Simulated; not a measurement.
Records of electronic-structure calculations.

```json
{"subject": "PbS2 (model cell, started as fluorite): from the cell to its phonons", "lattice_ang": [[0.0, 3.3238, 3.3238], [3.3238, 0.0, 3.3238], [3.3238, 3.3238, -0.0]], "atoms": [["Pb", 0.0, 1.0, 1.0], ["S", 0.25, 0.25, 0.25], ["S", 0.75, 0.75, 0.75]], "method": "DFT PBEsol, scalar-relativistic, plane waves, PAW", "program": "unnamed code", "settings_of_one_run": "cutoff 420 eV, 12×12×12 k-mesh, 4×4×4 q-mesh, Methfessel-Paxton occupations, smearing width 0.15 eV", "cost": "5 runs, 11 min in all on 4 threads of Arm Neoverse V1, shared host (the runs of this entry)", "notes": "The structure was built from a prototype and need not be the compound’s stable phase. The program’s warnings: phonon interpolation lacks quadrupole term and vibrations at or below zero. With no gap, or one that is small against the smearing, the frequencies hang on the k mesh and the smearing, most of all near Kohn anomalies. Spin-orbit coupling is left out, which can matter for the heavy elements here. The starting cell was built on a prototype and not taken from a measurement, so the phase need not exist. These are harmonic frequencies at zero temperature: anharmonic shifts, linewidths and thermal expansion are left out.", "results": {"space_group_after_relaxation_within_0p01_a": "Fm-3m", "volume_per_atom": "24.5 Å³", "electronic_character": "no gap on this mesh", "highest_optical_mode_at_the_zone_centre_no_lo_to_term": "117 cm⁻¹", "lowest_optical_zone_centre_mode": "109 cm⁻¹", "lowest_mode_on_the_q_mesh_acoustic_modes_at_gamma_apart": "-217 cm⁻¹", "highest_frequency_on_the_path_or_at_a_solved_wavevector": "129 cm⁻¹", "imaginary_modes_on_the_4x4x4_q_mesh": "yes"}}
```

[Logs are printed without paths, hosts, clocks, repeated set-up lines and the standing remarks that a program may print on its own settings, such as how far it seeks lower states.]

[Hosts, paths, dates, database ids (printed as entryN), source tags and the programs' standing remarks are cut or masked in the printed files.]
